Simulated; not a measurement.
Records of electronic-structure calculations.

```
Simulated STM of Rh(110)-(3x1)-Li, top site
1.0
     3.80000    0.00000    0.00000
     0.00000    8.06102    0.00000
     0.00000    0.00000   25.12748
Rh Li
15 1
Direct
  0.00000 0.00000 0.33828
  0.00000 0.33333 0.33828
  0.00000 0.66667 0.33828
  0.50000 0.16667 0.39174
  0.50000 0.50000 0.39174
  0.50000 0.83333 0.39174
  0.00000 0.00000 0.43836
  0.00000 0.33389 0.44020
  0.00000 0.66611 0.44020
  0.50000 0.16786 0.49782
  0.50000 0.50000 0.49872
  0.50000 0.83214 0.49782
  0.00000 0.00000 0.54023
  0.00000 0.33127 0.54257
  0.00000 0.66873 0.54257
  0.00000 0.00000 0.63052
# method: plane-wave DFT, LDA, built-in PAW; Tersoff-Hamann images (and 1 further level or step)
# program: unnamed code
# settings of one run: cutoff 420 eV, 16×8×1 k-mesh, Fermi-Dirac occupations, smearing width 0.05 eV, surface Rh(110)-(3x1)-Li, top site, biases (-0.3, -1, -2, 0.3, 1, 2) V, heights (3.5) Å, PAW set soft 2
# cost: 3 runs, 15 min in all on 4 threads of Arm Neoverse V1, shared host (the runs of this entry)
# notes: The program’s warnings: xc potential rough in thin density. The in-plane cell was held at the value typed in, not relaxed. Spin-orbit coupling is left out, which matters for the bands of elements this heavy.
# work function: 2.49 eV
# filled states, sample bias -0.3 V, setpoint the mean density at 3.5 Å: corrugation 1.9 Å, highest over Li
# filled states, sample bias -1 V, setpoint the mean density at 3.5 Å: corrugation 1.6 Å, highest over Li
# filled states, sample bias -2 V, setpoint the mean density at 3.5 Å: corrugation 1.5 Å, highest over Li
# empty states, sample bias +0.3 V, setpoint the mean density at 3.5 Å: corrugation 2.1 Å, highest over Li
```

[Logs are printed without paths, hosts, clocks, repeated set-up lines and the standing remarks that a program may print on its own settings, such as how far it seeks lower states.]

[Hosts, paths, dates, database ids (printed as entryN), source tags and the programs' standing remarks are cut or masked in the printed files.]
